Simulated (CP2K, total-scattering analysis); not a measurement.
# From input file to S(Q): water and ammonia

Aim: the structure of water and ammonia at 300 K, and the X-ray and neutron patterns it would give.

Method: ab initio molecular dynamics with CP2K (LDA, Gaussian and plane waves, DZVP-MOLOPT-SR basis, GTH potentials, 400 Ry, CSVR thermostat, no spin, fixed volume, H with the mass of D). Composition: 20 H2O and 10 NH3; N 10.0, H 70.0, O 20.0 atom %; 100 atoms. The average runs over 0.33 ps of 100 atoms, so shells between rare elements are rough. Mean temperature 298 K, largest m.s.d. 1.03 Å², energy drift +1 meV an atom (last third less first, no steady trend); the first quarter of the run is discarded. Start: last frame of a classical run of this cell at the same density and temperature. So short a stretch relaxes bonds and nearest shells but still remembers its start.

## The run

The step of 1 fs has to resolve the fastest vibration, that of H (given the mass of D, which leaves classical structure unchanged and allows a longer step). The volume is fixed, since the run is too short for a cell to find its own. One k-point, Γ, is the usual economy for a cell of this size. Orbital transformation skips diagonalisation and needs a gap, which this system has.

The input, md.inp:

```
&GLOBAL
  PROJECT md
  RUN_TYPE MD
  PRINT_LEVEL LOW
  WALLTIME 2749
&END GLOBAL
&FORCE_EVAL
  METHOD QUICKSTEP
  &DFT
    BASIS_SET_FILE_NAME BASIS_MOLOPT
    POTENTIAL_FILE_NAME GTH_POTENTIALS
    &MGRID
      CUTOFF 400
      REL_CUTOFF 40
    &END MGRID
    &QS
      EPS_DEFAULT 1.0E-10
      EXTRAPOLATION ASPC
      EXTRAPOLATION_ORDER 3
    &END QS
    &SCF
      SCF_GUESS ATOMIC
      EPS_SCF 5.0E-6
      IGNORE_CONVERGENCE_FAILURE
      MAX_SCF 30
      &OT
        MINIMIZER DIIS
        PRECONDITIONER FULL_SINGLE_INVERSE
      &END OT
      &OUTER_SCF
        MAX_SCF 6
        EPS_SCF 5.0E-6
      &END OUTER_SCF
      &PRINT
        &RESTART OFF
        &END RESTART
      &END PRINT
    &END SCF
    &XC
      &XC_FUNCTIONAL PADE
      &END XC_FUNCTIONAL
    &END XC
  &END DFT
  &SUBSYS
    &CELL
      ABC 9.9666 9.9666 9.9666
    &END CELL
    &COORD
      N 9.4723 3.0079 7.2746
      H 0.1664 2.5465 6.6258
      H 9.7414 3.9757 7.2148
      H 9.5869 2.7687 8.2244
[... 94 atom lines left out ...]
      H 0.3429 0.2382 3.7245
      H 1.4761 9.0497 3.9398
    &END COORD
    &KIND N
      BASIS_SET DZVP-MOLOPT-SR-GTH
      POTENTIAL GTH-PADE-q5
    &END KIND
    &KIND H
      BASIS_SET DZVP-MOLOPT-SR-GTH
      POTENTIAL GTH-PADE-q1
      MASS 2.014
    &END KIND
    &KIND O
      BASIS_SET DZVP-MOLOPT-SR-GTH
      POTENTIAL GTH-PADE-q6
    &END KIND
  &END SUBSYS
  STRESS_TENSOR NONE
&END FORCE_EVAL
&MOTION
  &MD
    ENSEMBLE NVT
    STEPS 6000
    TIMESTEP 1
    TEMPERATURE 300
    &THERMOSTAT
      TYPE CSVR
      &CSVR
        TIMECON 30
      &END CSVR
    &END THERMOSTAT
  &END MD
  &PRINT
    &RESTART OFF
    &END RESTART
    &RESTART_HISTORY OFF
    &END RESTART_HISTORY
  &END PRINT
&END MOTION
```

```console
$ OMP_NUM_THREADS=1 mpirun -n 11 cp2k.psmp -i md.inp
```

```text
[a thinned log: between the lines shown up to 5 are left out unmarked, longer gaps are marked]
DBCSR| CPU Multiplication driver                                           BLAS (U)
 DBCSR| Multrec recursion limit                                              512 (U)
 DBCSR| Multiplication stack size                                           1000 (D)
 DBCSR| Maximum elements for images                                    UNLIMITED (U)
 DBCSR| Multiplicative factor virtual images                                   1 (U)
 DBCSR| Use multiplication densification                                       T (D)
 DBCSR| Multiplication size stacks                                             3 (U)
 DBCSR| Use memory pool for CPU allocation                                     F (U)
 DBCSR| Number of 3D layers                                               SINGLE (U)
 DBCSR| Use MPI memory allocation                                              F (U)
 DBCSR| Use RMA algorithm                                                      F (U)
 DBCSR| Use Communication thread                                               T (U)
 DBCSR| Communication thread load                                             87 (D)
 DBCSR| MPI: My process id                                                     0
[... 15 lines left out ...]
 GLOBAL| Cholesky decomposition library                                ScaLAPACK
[... 28 lines left out ...]
 **     #######   #####   ##   #####  ##  ##  ####    ##    #####   ##        **
[... 28 lines left out ...]
                        --------------------------------------------------------
[... 28 lines left out ...]
 ROT| Principal axes and moments of inertia [a.u.]
[... 28 lines left out ...]
 Extrapolation method: initial_guess
[... 28 lines left out ...]
     5 OT DIIS     0.80E-01    1.1     0.00772455      -459.7642972018 -8.81E-01
[... 28 lines left out ...]
  Electronic density on regular grids:       -239.9999999978        0.0000000022
[... 28 lines left out ...]
     1 OT DIIS     0.80E-01    2.2     0.00051728      -461.1835810704 -3.21E-04
[... 28 lines left out ...]
 MD_INI| Potential energy [hartree]                          -0.461186494528E+03
[... 28 lines left out ...]
  Preconditioner : FULL_SINGLE_INVERSE : inversion of
[... 28 lines left out ...]

[... 28 lines left out ...]
 Number of occupied orbitals:                                                120
[... 28 lines left out ...]
  *** SCF run converged in     6 steps ***
[... 28 lines left out ...]
 MD| Kinetic energy [hartree]            0.138872192902E+00   0.139567381302E+00
[... 11 lines left out ...]
 MD| ---------------------------------------------------------------------------
 MD|                                          Instantaneous             Averages
 MD| CPU time per MD step [s]                      6.537827             6.225867
 MD| Energy drift per atom [K]          -0.120108569570E+01  -0.801747634847E+00
 MD| Potential energy [hartree]         -0.461291734696E+03  -0.461271436571E+03
 MD| Kinetic energy [hartree]            0.138237006167E+00   0.142214620920E+00
 MD| Temperature [K]                             293.951124           302.409238
 MD| ***************************************************************************
 MD| Estimated peak process memory after this step [MiB]                     291

 ----------------------------
```

It took 46 min on 11 threads of Intel(R) Xeon(R) Processor @ 2.80GHz (Skylake/Cascade Lake), on a shared host, peak memory 3.1 GiB.

## Analysis

S(Q) is the Faber–Ziman total, Σ ci cj fi fj (Sij − 1)/⟨f⟩² + 1. Below 4 Å⁻¹ the partials are summed on the cell's own reciprocal vectors (from 0.63 Å⁻¹) and folded with a Gaussian of σ = 0.14 Å⁻¹; above it they are transforms of g(r) out to 6.8 Å, tapered over the last 40 %. The fold lowers sharp peaks, and with so few vectors their positions are good to about 0.1 Å⁻¹. X-rays take neutral-atom form factors, neutrons coherent lengths (N 9.36, H 6.6681, O 5.8037 fm). Hydrogen is taken as deuterium. G(r) = 4πrρ₀[g(r) − 1] carries the resolution of a Lorch-windowed transform up to 20 Å⁻¹. The patterns are simulated, not measured. LDA overbinds hydrogen bonds, so O–O contacts come out short and the liquid too structured. The cell is small: beyond half the box only the part of each shell inside it is counted, and low-Q values rest on few vectors. It is averaged over 166 frames.

| T (K) | state | density (g/cm³) | first clear X-ray maximum (Å⁻¹) | its height (X-ray) | first clear neutron maximum (Å⁻¹) | its height (neutron) | O–O (Å) | O around O | N–N (Å) | held | D over the elements, rough (10⁻⁹ m²/s) |
| --- | --- | --- | --- | --- | --- | --- | --- | --- | --- | --- | --- |
| 300 | liquid | 0.890 | 2.09 | 1.60 | 2.02 | 1.80 | 2.67 | 2.54 | 2.99 | volume | - |

X-ray S(Q):

```tsv
Q (Å⁻¹)	300 K
0.8	-0.68
1.1	-0.06
1.4	0.29
1.7	0.88
2.0	1.52
2.3	1.38
2.6	1.40
2.9	1.90
3.2	1.07
3.5	0.68
3.8	0.47
4.1	0.48
4.4	0.78
4.7	1.03
5.0	1.15
5.3	1.17
5.6	1.12
5.9	0.97
6.2	0.77
6.5	0.71
6.8	0.91
7.1	1.16
7.4	1.23
7.7	1.15
8.0	1.06
8.3	0.99
8.6	0.92
8.9	0.91
```

At 300 K the maxima of S(Q), Q in Å⁻¹ (height), are X-ray: 2.09 (1.60), 2.91 (1.90), 5.24 (1.17), 7.35 (1.23); neutron: 2.02 (1.80), 4.02 (0.90), 8.23 (1.22), 13.15 (1.10). Its shells:

```
pair  first peak (Å)  g there  first minimum (Å)  g there                neighbours               kind  X-ray weight (f = Z)  neutron weight
 H–O            1.01     23.9               1.28     0.09  0.6 O per H, 2.0 H per O   within molecules                  0.25            0.24
 N–H            1.03     39.1               1.28     0.05  3.0 H per N, 0.4 N per H   within molecules                  0.11            0.19
 H–H            1.64      3.8               1.88     0.46                       1.5   within molecules                  0.05            0.48
 O–O            2.67      4.3               3.16     0.29                       2.5  between molecules                  0.28            0.03
 N–N            2.99      2.3               4.28     0.69                       3.0  between molecules                  0.05            0.02
```

The tapered transform alone would put 1.61 at the X-ray maximum of 2.91 Å⁻¹, where the reciprocal vectors give 1.90: a cut in r lowers sharp peaks, which is why the direct sum is used there.

**Reading.** Distances within molecules give the sharpest pair functions, and with hydrogen they rule the neutron S(Q) at high Q: H–O 1.01 Å, N–H 1.03 Å and H–H 1.64 Å (first peaks only). Between molecules or ions, shells with a clear end include O–O at 2.67 Å (2.5 O per O). On the last frame 69 % of the H on O, N or F point at an acceptor of another molecule or at an anion within hydrogen-bond range (2.35 Å to O, N, F; 2.85 Å to Cl, Br, I).

[Logs are printed without paths, hosts, clocks, repeated set-up lines and the standing remarks that a program may print on its own settings, such as how far it seeks lower states.]
